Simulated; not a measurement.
## CaMg2PN (built on the sites of a database entry of CaMg2N2): phonons up a ladder of methods

Wanted: the same phonon run on CaMg2PN (built on the sites of a database entry of CaMg2N2) at several levels of theory.

Program: an electronic-structure code. Level of theory: DFT PBEsol, scalar-relativistic, plane waves, PAW, in the first sound run; inputs show where later runs differ. Results are calculated unless marked as measured.

The structure was built from a prototype and need not be the compound's stable phase.

**1. Starting point**

Symmetry: P3m1, No. 156, trigonal system. The conventional cell has a = 3.604 Å, b = 3.604 Å, c = 6.174 Å, α = 90.00°, β = 90.00°, γ = 120.00°. Ca has 3 N at 2.66 Å and 3 P at 2.66 Å nearest. Nearest to Mg lie 3 N at 2.16 Å and 1 P at 2.30 Å. Nearest to Mg lie 3 P at 2.16 Å and 1 N at 2.30 Å. P has 4 Mg at 2.16 to 2.30 Å and 3 Ca at 2.66 Å nearest. Nearest to N lie 4 Mg at 2.16 to 2.30 Å and 3 Ca at 2.66 Å. Farther neighbours and most contacts between anions are not listed.

Structure file:

```cif
data_structure
_symmetry_space_group_name_H-M 'P3m1'
_symmetry_Int_Tables_number 156
_cell_length_a 3.6043
_cell_length_b 3.6043
_cell_length_c 6.1744
_cell_angle_alpha 90.000
_cell_angle_beta 90.000
_cell_angle_gamma 120.000
_cell_volume 69.47
loop_
_atom_site_label
_atom_site_type_symbol
_atom_site_symmetry_multiplicity
_atom_site_Wyckoff_symbol
_atom_site_fract_x
_atom_site_fract_y
_atom_site_fract_z
_atom_site_occupancy
Ca1 Ca 1 a 0.00000 0.00000 0.50000 1
Mg1 Mg 1 b 0.33333 0.66667 0.85991 1
Mg2 Mg 1 c 0.66667 0.33333 0.14009 1
P1 P 1 b 0.33333 0.66667 0.23251 1
N1 N 1 c 0.66667 0.33333 0.76749 1
```

**2. Rough relaxation**

A rough relaxation comes first, because large forces or stress need no tight tolerances yet.

Input file input.yaml:

```yaml
crystal:
  lattice:
    - [3.60432, 0.0, 0.0]
    - [-1.80216, 3.12143, 0.0]
    - [0.0, 0.0, 6.17441]
  atoms:
    - { symbol: Ca, position: [0.0, 0.0, 0.5] }
    - { symbol: Mg, position: [0.33333333, 0.66666667, 0.8599052] }
    - { symbol: Mg, position: [0.66666667, 0.33333333, 0.1400948] }
    - { symbol: P, position: [0.33333333, 0.66666667, 0.23250568] }
    - { symbol: "N", position: [0.66666667, 0.33333333, 0.76749432] }
kpoints:
  mp_grid: { grid: [6, 6, 4] }
hamiltonian:
  xc: pbesol
scf:
  occupations: { method: gaussian, width: 0.1 }
output:
  forces: true
  stress: true
  eigenvalues: true
relax:
  adjacent_minimum: "off"
  f_tol: 0.05
  max_steps: 80
  cell: { stress_tol: 0.5 }
```

On the command line:

```console
> dft run input.yaml --threads 8 --pin off --max-ram 14336MiB --backend cpu --events-out ev --progress --plain --runs-dir out
```

Numbers of over 12 decimals in the logs are rounded to 6 here.

Output:

```text
The last accepted step is kept in <dir> (removed where the run ends without a failure and the disk answers)
Engine: dft, aarch64-unknown-linux-gnu
Pseudopotentials: kind: paw
Pseudopotential: Ca, paw, valence charge 10, recommended cutoff 420 eV (normal), Ca.paw
Pseudopotential: Mg, paw, valence charge 10, recommended cutoff 420 eV (normal), Mg.paw
[...]
cell:  # Å, volume = 84.8538 Å³
    - [3.891983, 0.0, 0.0]
    - [-1.945991, 3.370556, 0]
    - [0.0, 0, 6.468428]
  atoms:
    - { symbol: Ca, position: [0, 0, 0.520913] }
    - { symbol: Mg, position: [0.333333, 0.666667, 0.840180] }
    - { symbol: Mg, position: [0.666667, 0.333333, 0.106640] }
    - { symbol: P, position: [0.333333, 0.666667, 0.258685] }
    - { symbol: N, position: [0.666667, 0.333333, 0.773582] }
[key lines of the parts left out:]
SCF converged after 4 iterations
Free energy (F): -6740.195069 eV
Fermi energy:    7.794508 eV
P = ⅓ Tr σ = 0.1175 GPa (1.175 kbar)
```

Run time: 6.7 s. Hardware: 8 threads of Arm Neoverse V2, shared host; peak memory 0.51 GiB; 41 s of CPU time.

Step by step:

| step | energy less that of the first step (eV) | largest force component (eV/Å) | pressure (GPa) | volume (Å³) |
| --- | --- | --- | --- | --- |
| 1 | 0.0000 | 3.2630 | 29.73 | 69.47 |
| 2 | -1.5165 | 2.2380 | 12.29 | 76.12 |
| 3 | -1.9520 | 0.9569 | 2.80 | 82.20 |
| 4 | -2.0212 | 0.3555 | -0.74 | 85.18 |
| 5 | -2.0366 | 0.1857 | -0.05 | 84.25 |
| 6 | -2.0390 | 0.0180 | -0.02 | 84.37 |
| 7* | -2.0729 | 0.0178 | 0.50 | 84.37 |
| 8 | -2.0735 | 0.0103 | 0.12 | 84.85 |
| 9* | -2.0739 | 0.0103 | 0.12 | 84.85 |

Relaxation steps marked * repeat the geometry before them on a plane-wave basis chosen anew for their cell, so energy and pressure can jump there.

The run keeps the 6 symmetry operations that it works with, so distortions that break them were not tested.

```
conventional cell, symmetrised  before  after   change
                         a (Å)   3.604  3.892   +8.0 %
                         b (Å)   3.604  3.892   +8.0 %
                         c (Å)   6.174  6.468   +4.8 %
              volume (Å³/atom)   13.89  16.97  +22.2 %
```

The atoms that moved most (Å, as changes of fractional coordinates times the final cell):

| atom | dx | dy | dz | length |
| --- | --- | --- | --- | --- |
| Mg3 | 0.000 | 0.000 | -0.216 | 0.216 |
| P4 | 0.000 | 0.000 | 0.169 | 0.169 |
| Ca1 | 0.000 | 0.000 | 0.135 | 0.135 |
| Mg2 | 0.000 | 0.000 | -0.128 | 0.128 |
| N5 | 0.000 | 0.000 | 0.039 | 0.039 |

Final coordinates:

```
Ca Mg P N
1.0
     3.89198    0.00000    0.00000
    -1.94599    3.37056    0.00000
     0.00000    0.00000    6.46843
Ca Mg P N
1 2 1 1
Cartesian
  0.0000 0.0000 3.3695
  0.0000 2.2470 5.4346
  1.9460 1.1235 0.6898
  0.0000 2.2470 1.6733
  1.9460 1.1235 5.0039
```

A gap read on the k-mesh alone can miss the band edges.

This step gave:

```
pressure           : 0.1175 GPa
volume per atom    : 16.97 Å³
gap on the k-mesh  : 0.7840 eV
direct gap on mesh : 0.7840 eV
```

In this step the volume went from 13.89 to 16.97 Å³/atom.

**3. Relaxation**

Harmonic phonons are second derivatives at a point where the forces vanish, and they are wanted at zero stress, so atoms and cell are relaxed first.

Input file input.yaml:

```yaml
crystal:
  lattice:
    - [3.8919828514, 0.0, 0.0]
    - [-1.9459914257, 3.3705560204, 0.0]
    - [0.0, 0.0, 6.4684283385]
  atoms:
    - { symbol: Ca, position: [0.0, 0.0, 0.5209128158] }
    - { symbol: Mg, position: [0.3333333333, 0.6666666667, 0.8401797814] }
    - { symbol: Mg, position: [0.6666666667, 0.3333333333, 0.106639556] }
    - { symbol: P, position: [0.3333333333, 0.6666666667, 0.2586854841] }
    - { symbol: "N", position: [0.6666666667, 0.3333333333, 0.7735823626] }
kpoints:
  mp_grid: { grid: [9, 9, 4] }
hamiltonian:
  xc: pbesol
scf:
  occupations: { method: gaussian, width: 0.02 }
output:
  forces: true
  stress: true
  eigenvalues: true
  write_density: true
  write_potential: true
  elf: true
  volumetric_format: npy
relax:
  adjacent_minimum: "off"
  f_tol: 0.005
  max_steps: 80
  cell: { stress_tol: 0.05 }
```

Output:

```text
[...]
Crystal: 5 atoms, lattice volume = 84.854 Å³
Basis set: ecut = 420 eV, 1677 PW (Γ), exchange–correlation on 54×54×90 points (8 copies of the dense FFT grid, shifted against one another)
Bands: 25, of which v1, the nominal top of the filled ones, is band 20 counted from 1 (19 counted from 0)
Symmetry: 6 space group operations
[...]
k-points: 43 of 324 (time reversal used)
[...]
SCF iter   1: F=—  HF=-6740.222696 eV  |F-HF|=—  |Δ(HF+E_count)|=         —  Δρ=8.96e-3  dr2=9.88e-2  ethr=1.77e-3  ⟨swp⟩=8.7  Hψ=6261  notcnv=0
[...]
SCF iter   7: F=-6740.199800 eV  HF=-6740.199800 eV  |F-HF|=2.48e-9  |Δ(HF+E_count)|=   8.38e-9  Δρ=5.26e-6  dr2=2.98e-8  ethr=2.50e-10  ⟨swp⟩=14.2  Hψ=8425  notcnv=0
SCF 1 converged in 7 iterations: F = -6740.199800 eV  dr2 = 2.98e-8
[...]
relax step   1: F+E_penalty+E_count = -6740.19979965 eV  Δ(F+E_penalty+E_count) = +0.000e0 eV  max|allowed force component| = 1.599e-2 eV/Å  Δτ_max = 0.0000 Å  P = +0.103 GPa  Ω = 84.854 Å³  (7 SCF iters, dr2 threshold 1.00e-7 eV, accepted)
Crystal: 5 atoms, lattice volume = 84.969 Å³
[...]
SCF iter   5: F=-6740.199684 eV  HF=-6740.199684 eV  |F-HF|=1.62e-9  |Δ(HF+E_count)|=   7.84e-8  Δρ=4.45e-6  dr2=1.88e-8  ethr=7.99e-11  ⟨swp⟩=8.7  Hψ=7866  notcnv=0
SCF 2 converged in 5 iterations: F = -6740.199684 eV  dr2 = 1.88e-8
relax step   2: F+E_penalty+E_count = -6740.19968385 eV  Δ(F+E_penalty+E_count) = +1.158e-4 eV  max|allowed force component| = 3.265e-2 eV/Å  Δτ_max = 0.0045 Å  P = -0.022 GPa  Ω = 84.969 Å³  energy of the carried Pulay correction = -8.766e-5 eV  (5 SCF iters, dr2 threshold 3.20e-8 eV, rejected (line search))
Crystal: 5 atoms, lattice volume = 84.967 Å³
[...]
SCF iter   7: F=-6740.199761 eV  HF=-6740.199761 eV  |F-HF|=4.55e-12  |Δ(HF+E_count)|=  3.46e-11  Δρ=1.26e-7  dr2=1.68e-11  ethr=1.00e-12  ⟨swp⟩=6.9  Hψ=5802  notcnv=0
SCF 3 converged in 7 iterations: F = -6740.199761 eV  dr2 = 1.68e-11
relax step   3: F+E_penalty+E_count = -6740.19976098 eV  Δ(F+E_penalty+E_count) = +3.866e-5 eV  max|allowed force component| = 8.200e-3 eV/Å  Δτ_max = 0.0016 Å  P = -0.016 GPa  Ω = 84.967 Å³  energy of the carried Pulay correction = -8.590e-5 eV  (7 SCF iters, accepted)
[...]
relax step   4: F+E_penalty+E_count = -6740.19977730 eV  Δ(F+E_penalty+E_count) = -1.631e-5 eV  max|allowed force component| = 1.912e-3 eV/Å  Δτ_max = 0.0006 Å  P = +0.001 GPa  Ω = 84.953 Å³  energy of the carried Pulay correction = -7.508e-5 eV  (5 SCF iters, dr2 threshold 4.20e-9 eV, accepted)
[...]
SCF iter   5: F=-6740.199845 eV  HF=-6740.199845 eV  |F-HF|=1.36e-11  |Δ(HF+E_count)|=  2.18e-11  Δρ=2.58e-7  dr2=3.67e-11  ethr=1.00e-12  ⟨swp⟩=6.9  Hψ=5188  notcnv=0
SCF 5 converged in 5 iterations: F = -6740.199845 eV  dr2 = 3.67e-11
relax step   5: F+E_penalty+E_count = -6740.19984491 eV  Δ(F+E_penalty+E_count) = -6.762e-5 eV  max|allowed force component| = 1.914e-3 eV/Å  Δτ_max = 0.0000 Å  P = +0.002 GPa  Ω = 84.953 Å³  stress off target by 4.31e-3 GPa  SCF on the basis re-selected at this cell (its energy is not comparable with the rows above)  (5 SCF iters)
[...]
SCF converged after 5 iterations
Free energy (F): -6740.199845 eV
[...]
Internal energy: -6740.199845 eV  (E = F + TS)
E sigma→0 (E₀):  -6740.199845 eV
Fermi energy:    7.775091 eV
[...]
--- Forces (eV/Å), atoms counted from 1 ---
  atom   1  Ca     0.00000000    -0.00000000    -0.00158704
  atom   2  Mg     0.00000000     0.00000000     0.00191409
  atom   3  Mg     0.00000000    -0.00000000    -0.00026340
  atom   4  P      0.00000000     0.00000000     0.00109774
  atom   5  N      0.00000000    -0.00000000    -0.00116171
  max |Σ_I F_I| component: 3.15e-7 eV/Å
--- Stress (GPa, compression-positive) ---
        0.004308      -0.000000       0.000000
       -0.000000       0.004308       0.000000
        0.000000       0.000000      -0.002563
  P = ⅓ Tr σ = 0.0020 GPa (0.020 kbar)
--- Band table (eV; the first three rows and the last of 43) ---
  k-point 0: bands = [... 16 lower, 5.8256, 6.8771, 7.3853, 7.3853, 8.1645, 10.6645, 11.1441, 11.1441, ... 1 higher]
  k-point 1: bands = [... 16 lower, 5.8561, 5.8950, 7.3098, 7.3098, 9.0394, 10.6995, 11.0430, 11.0430, ... 1 higher]
  k-point 2: bands = [... 16 lower, 5.8890, 5.8890, 7.2337, 7.2337, 9.6446, 10.7705, 10.9535, 10.9535, ... 1 higher]
  k-point 42: bands = [... 16 lower, 4.3070, 4.8076, 5.8725, 6.0604, 10.1628, 10.6585, 11.0985, 12.1062, ... 1 higher]
--- Relaxed structure (4 steps of the walk, 3 accepted, 1 SCFs on fresh bases) ---
[...]
cell:  # Å, volume = 84.9528 Å³
    - [3.893965, 1.46685435368457e-19, -1.8937600995652534e-19]
    - [-1.946982, 3.372272, 0]
    - [-3.147406338122156e-19, 0, 6.469387]
  atoms:
    - { symbol: Ca, position: [0, 0, 0.521193] }
    - { symbol: Mg, position: [0.333333, 0.666667, 0.840194] }
    - { symbol: Mg, position: [0.666667, 0.333333, 0.106626] }
    - { symbol: P, position: [0.333333, 0.666667, 0.258550] }
    - { symbol: N, position: [0.666667, 0.333333, 0.773437] }
```

The job ended after 6.3 s (8 threads; peak memory 0.57 GiB).

Little changed from the start: no atom moved by 0.005 Å and no cell edge by 0.1 %.

This step gave:

- pressure: 0.002018 GPa
- gap on the k-mesh: 0.7793 eV
- volume per atom: 16.99 Å³
- direct gap on mesh: 0.7793 eV

Electrostatic potential energy in the ac plane at fractional y = 0.333, with atoms of Mg and N within 0.2 Å of it. With pseudopotentials it is smooth inside the atoms' cores, unlike the true potential.

Values in eV, 23 rows by 14 columns, each cell a mean:
```
  8   8   8   8   8   8   7   5   4   2   3   5   7   8
  8   7   6   6   7   8   9   8   7   6   7   8   9   9
  8   6   5   5   7   9   9   7  -1  -8  -4   5   9   9
  8   6   5   5   7   9   9  -3 -25 -40 -33 -11   7   9
  8   6   5   6   7   9   8 -14 -43 -53 -49 -25   4   9
  9   7   6   6   8   9   8 -11 -40 -52 -47 -22   5   9
  9   7   6   7   8  10  10   1 -18 -31 -25  -6   8  10
  8   7   6   6   7   9  10  10   7   3   5   9  10  10
  7   5   5   5   6   9  10  11  11  11  11  11  11   9
  6   4   3   3   5   7   9  11  11  11  11  11  10   8
  5   3   2   3   5   7   9  10  11  11  11  11   9   8
  6   4   3   4   5   7   9  10  11  11  11  10   9   8
  7   6   5   5   7   8   9  10  11  11  11  10  10   8
  8   7   6   7   8   9  10  10  11  11  11  10  10   9
  9   8   7   7   8   9  10  10  10  10  10  10  10  10
  9   7   7   7   8   9  10   9   9   8   8   9  10  10
  8   7   6   7   8   9   8   6   5   3   4   6   8   9
  8   8   7   7   8   8   6   2  -3  -8  -5   0   5   7
  8   8   8   8   8   7   3  -8 -26 -38 -33 -15   0   6
  8   9  10   9   9   6   0 -22 -47 -53 -52 -32  -5   4
  8   9  10  10   9   6   0 -25 -49 -53 -53 -35  -6   4
  8   9  10  10   9   6   2 -14 -37 -47 -43 -22  -2   4
  8   9   9   9   8   7   4  -2 -12 -20 -16  -5   3   6
```
Columns run along a (3.9 Å; values clipped at the 3rd and 97th percentile), rows up along c (6.5 Å). Atoms in or near the plane, at fractional coordinates: Mg at (0.67, 0.11), N at (0.67, 0.77).

ELF in the ac plane at fractional y = 0.333, with atoms of Mg and N within 0.2 Å of it. It is the smooth field of the valence electrons, not physical close to the nuclei.

Values, 23 rows by 14 columns, each cell a mean:
```
0.19 0.15 0.13 0.14 0.17 0.23 0.28 0.26 0.22 0.20 0.21 0.25 0.28 0.25
0.22 0.11 0.08 0.09 0.17 0.34 0.49 0.62 0.66 0.68 0.67 0.64 0.55 0.41
0.28 0.11 0.05 0.08 0.20 0.46 0.65 0.78 0.81 0.82 0.82 0.79 0.70 0.56
0.35 0.13 0.06 0.09 0.25 0.55 0.73 0.81 0.75 0.62 0.69 0.79 0.77 0.65
0.43 0.17 0.08 0.12 0.32 0.62 0.77 0.79 0.55 0.21 0.38 0.73 0.80 0.70
0.45 0.21 0.10 0.15 0.35 0.63 0.77 0.80 0.61 0.32 0.47 0.76 0.80 0.71
0.37 0.17 0.09 0.12 0.28 0.56 0.74 0.82 0.79 0.73 0.76 0.82 0.78 0.65
0.18 0.08 0.05 0.06 0.13 0.34 0.58 0.76 0.81 0.83 0.82 0.78 0.65 0.44
0.08 0.05 0.05 0.05 0.06 0.14 0.34 0.60 0.70 0.73 0.72 0.64 0.43 0.22
0.06 0.09 0.11 0.09 0.05 0.05 0.11 0.29 0.41 0.47 0.44 0.33 0.17 0.07
0.06 0.11 0.15 0.12 0.06 0.04 0.05 0.10 0.16 0.20 0.18 0.12 0.06 0.04
0.07 0.10 0.13 0.11 0.07 0.05 0.05 0.05 0.06 0.07 0.07 0.06 0.05 0.05
0.12 0.13 0.13 0.13 0.11 0.11 0.10 0.08 0.06 0.06 0.06 0.07 0.09 0.11
0.29 0.30 0.29 0.29 0.30 0.28 0.24 0.15 0.10 0.08 0.08 0.12 0.20 0.26
0.58 0.60 0.61 0.60 0.59 0.53 0.42 0.25 0.15 0.11 0.12 0.20 0.35 0.49
0.71 0.75 0.75 0.75 0.72 0.65 0.52 0.30 0.16 0.10 0.12 0.23 0.43 0.60
0.76 0.79 0.79 0.79 0.77 0.69 0.52 0.22 0.08 0.05 0.05 0.14 0.40 0.64
0.76 0.78 0.78 0.78 0.76 0.66 0.39 0.09 0.09 0.14 0.11 0.07 0.24 0.57
0.71 0.75 0.75 0.75 0.72 0.53 0.19 0.14 0.32 0.39 0.36 0.21 0.11 0.38
0.60 0.68 0.69 0.69 0.64 0.37 0.10 0.28 0.38 0.29 0.35 0.35 0.11 0.20
0.45 0.57 0.59 0.58 0.51 0.24 0.08 0.31 0.37 0.24 0.31 0.37 0.12 0.12
0.30 0.40 0.44 0.42 0.35 0.17 0.06 0.20 0.37 0.38 0.39 0.28 0.07 0.10
0.22 0.26 0.28 0.27 0.24 0.16 0.08 0.07 0.17 0.24 0.21 0.10 0.06 0.12
```
Columns run along a (3.9 Å), rows up along c (6.5 Å). Atoms in or near the plane, at fractional coordinates: Mg at (0.67, 0.11), N at (0.67, 0.77).

Valence density in the ac plane at fractional y = 0.333, with atoms of Mg and N within 0.2 Å of it. It is the smooth field of the valence electrons, not physical close to the nuclei.

Values in e/Å³, 23 rows by 14 columns, each cell a mean:
```
 0  0  0  0  0  0  0  0  0  0  0  0  0  0
 0  0  0  0  0  0  0  0  0  1  0  0  0  0
 0  0  0  0  0  0  0  1  1  1  1  1  0  0
 0  0  0  0  0  0  0  1  2  3  2  1  1  0
 0  0  0  0  0  0  1  2  3  3  3  2  1  0
 0  0  0  0  0  0  1  1  3  3  3  2  1  0
 0  0  0  0  0  0  0  1  2  2  2  1  1  0
 0  0  0  0  0  0  0  0  1  1  1  1  0  0
 0  0  0  0  0  0  0  0  0  0  0  0  0  0
 0  0  0  0  0  0  0  0  0  0  0  0  0  0
 0  0  0  0  0  0  0  0  0  0  0  0  0  0
 0  0  0  0  0  0  0  0  0  0  0  0  0  0
 0  0  0  0  0  0  0  0  0  0  0  0  0  0
 0  0  0  0  0  0  0  0  0  0  0  0  0  0
 0  0  0  0  0  0  0  0  0  0  0  0  0  0
 0  0  0  0  0  0  0  0  0  0  0  0  0  0
 0  0  0  0  0  0  0  0  0  0  0  0  0  0
 0  0  0  0  0  0  0  0  0  0  0  0  0  0
 0  0  0  0  0  0  0  1  3  6  4  1  0  0
 0  0  0  0  0  0  0  2 10 20 15  4  0  0
 0  0  0  0  0  0  0  2 12 24 18  5  0  0
 0  0  0  0  0  0  0  1  5 10  7  2  0  0
 0  0  0  0  0  0  0  0  1  2  1  0  0  0
```
Columns run along a (3.9 Å), rows up along c (6.5 Å). Atoms in or near the plane, at fractional coordinates: Mg at (0.67, 0.11), N at (0.67, 0.77).

In this step the volume went from 16.97 to 16.99 Å³/atom.

**4. Relaxing to small forces for the phonons**

Phonons need a cell at rest on their own settings, so the relaxation is repeated with tight tolerances on forces and stress, using the mesh and the filling of the phonon run that follows.

Input file input.yaml:

```yaml
crystal:
  lattice:
    - [3.8939646888, 0.0, 0.0]
    - [-1.9469823444, 3.372272342, 0.0]
    - [0.0, 0.0, 6.4693869461]
  atoms:
    - { symbol: Ca, position: [0.0, 0.0, 0.5211932427] }
    - { symbol: Mg, position: [0.3333333333, 0.6666666667, 0.8401942573] }
    - { symbol: Mg, position: [0.6666666667, 0.3333333333, 0.1066257745] }
    - { symbol: P, position: [0.3333333333, 0.6666666667, 0.2585500221] }
    - { symbol: "N", position: [0.6666666667, 0.3333333333, 0.7734367033] }
kpoints:
  mp_grid: { grid: [9, 9, 4] }
hamiltonian:
  xc: pbesol
scf:
  occupations: { method: fixed }
output:
  forces: true
  stress: true
  eigenvalues: true
relax:
  adjacent_minimum: "off"
  f_tol: 0.001
  max_steps: 60
  cell: { stress_tol: 0.01 }
```

Output:

```text
[...]
Crystal: 5 atoms, lattice volume = 84.953 Å³
Basis set: ecut = 420 eV, 1677 PW (Γ), exchange–correlation on 54×54×90 points (8 copies of the dense FFT grid, shifted against one another)
Bands: 25, of which v1, the nominal top of the filled ones, is band 20 counted from 1 (19 counted from 0)
Symmetry: 6 space group operations
[...]
k-points: 43 of 324 (time reversal used)
[...]
cell:  # Å, volume = 84.9527 Å³
    - [3.894024, 0, 0]
    - [-1.947012, 3.372324, 0]
    - [0, 0, 6.469182]
  atoms:
    - { symbol: Ca, position: [0, 0, 0.521173] }
    - { symbol: Mg, position: [0.333333, 0.666667, 0.840215] }
    - { symbol: Mg, position: [0.666667, 0.333333, 0.106625] }
    - { symbol: P, position: [0.333333, 0.666667, 0.258565] }
    - { symbol: N, position: [0.666667, 0.333333, 0.773423] }
[key lines of the parts left out:]
SCF converged after 10 iterations
Free energy (F): -6740.199845 eV
Fermi energy:    7.384768 eV
P = ⅓ Tr σ = 0.0020 GPa (0.020 kbar)
```

Run time: 5.2 s. Hardware: 8 threads; peak memory 0.56 GiB; 37 s of CPU time.

Little changed from the start: no atom moved by 0.005 Å and no cell edge by 0.1 %.

This step gave:

| Property | Result |
| --- | --- |
| pressure | 0.002024 GPa |
| gap on the k-mesh | 0.7800 eV |
| direct gap on mesh | 0.7800 eV |

The largest force component left is 0.28 meV/Å and the pressure is 0.002 GPa, within the tolerances set. The cell now holds 16.99 Å³/atom.

[end of part 1 of 3]

[Logs are printed without paths, hosts, clocks, repeated set-up lines and the standing remarks that a program may print on its own settings, such as how far it seeks lower states.]

[Hosts, paths, dates, database ids (printed as entryN), source tags and the programs' standing remarks are cut or masked in the printed files.]
